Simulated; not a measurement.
## V2CF2 monolayer: vibrational entropy S against temperature, fitted and tested on a withheld row

System: V2CF2 monolayer, 1 C, 2 V and 2 F in the cell. Cell as run: a = 2.986, b = 2.986, c = 33.200 Å, angles 90.0, 90.0, 120.0°, 5 atoms. From the study “Lattice dynamics of V2CF2 monolayer”.

Method: DFT PBE, scalar-relativistic, plane waves, PAW. Settings shared by all rows: cutoff 420 eV, 20×20×1 k-mesh, 4×4×1 q-mesh, Methfessel-Paxton occupations, smearing width 0.15 eV. This run has no spin polarisation, although V can carry a moment. Values taken over the cell's volume include its vacuum. The program's warnings: eigensolver not converged and symmetry narrowed by fft grid. The phonon runs are without spin polarisation, although V often carries a moment. In a sheet or slab the interpolated bending branch near Γ is rough, since the rotational sum rule isn't imposed. A phonon run warned that its eigensolver left some bands unconverged in a pass. The starting cell was built on a prototype and not taken from a measurement. These are harmonic frequencies at zero temperature: anharmonic shifts, linewidths and thermal expansion are left out.

Harmonic thermodynamic functions per atom, from the density of states. Interpolated from a 4×4×1 q mesh.

Computed values, one withheld:

| temperature (K) | vibrational entropy S (J/mol-atom/K) |
| --- | --- |
| 0 | 0.00 |
| 100 | 4.62 |
| 200 | 13.12 |
| 300 | 20.35 |
| 400 | 26.26 |
| 500 | 31.18 |
| 600 | 35.35 |
| 700 | 38.96 |
| 800 | 42.14 |
| 900 | 44.97 |
| 1000 | ? |

**Question.** Choose a law, fit it, and give the withheld vibrational entropy S (temperature = 1000 K).

**Law.** At high temperature the harmonic entropy is S = 3R [ln(T/θ₀) + 1] + b/T², with kθ₀ the geometric mean of ħω, so S − 3R ln T is a straight line in 1/T² (3R = 24.943 J/(mol K), T in K). Only rows from 300 K up are used. In symbols, S − 3R ln T = c0 + c1 (10⁴/T²), with vibrational entropy S in J/mol-atom/K.

**Fit.** Least squares on 7 rows: the means are 0.0413953 for 10⁴/T² and -123.843 for S − 3R ln T; the sums about the means are Sxx = 0.00744136 and Sxy = 0.209903. So c1 = Sxy/Sxx = 28.2076 and c0 = -123.843 − c1 × 0.0413953 = -125.011.

| temperature (K) | 10⁴/T² | S − 3R ln T | computed | fit | computed − fit |
| --- | --- | --- | --- | --- | --- |
| 300 | 0.11111 | -121.9217 | 20.35 | 20.395 | -0.045 |
| 400 | 0.0625 | -123.1875 | 26.26 | 26.199 | 0.061 |
| 500 | 0.04 | -123.8335 | 31.18 | 31.131 | 0.049 |
| 600 | 0.027778 | -124.2112 | 35.35 | 35.334 | 0.016 |
| 700 | 0.020408 | -124.4462 | 38.96 | 38.971 | -0.011 |
| 800 | 0.015625 | -124.5969 | 42.14 | 42.167 | -0.027 |
| 900 | 0.012346 | -124.7049 | 44.97 | 45.012 | -0.042 |

The intercept is 3R (1 − ln θ₀), so θ₀ = exp(1 − c0/3R) = 408 K, or 284 cm⁻¹.

**Prediction.** At temperature = 1000 K, 10⁴/T² = 0.01, the fit gives S − 3R ln T = -124.7289, so the law predicts 47.574 J/mol-atom/K. The computed value is 47.52 J/mol-atom/K, 0.054 below the prediction (0.1 % of it). The row lies beyond the fitted rows, so this is an extrapolation.

The run (DFPT phonons, PBE, V2CF2, 5 atoms, k-mesh 20×20×1, cutoff 420 eV, q-mesh 4×4×1) took 14 min on 8 threads of Arm Neoverse V2, shared host.

[Hosts, paths, dates, database ids (printed as entryN), source tags and the programs' standing remarks are cut or masked in the printed files.]
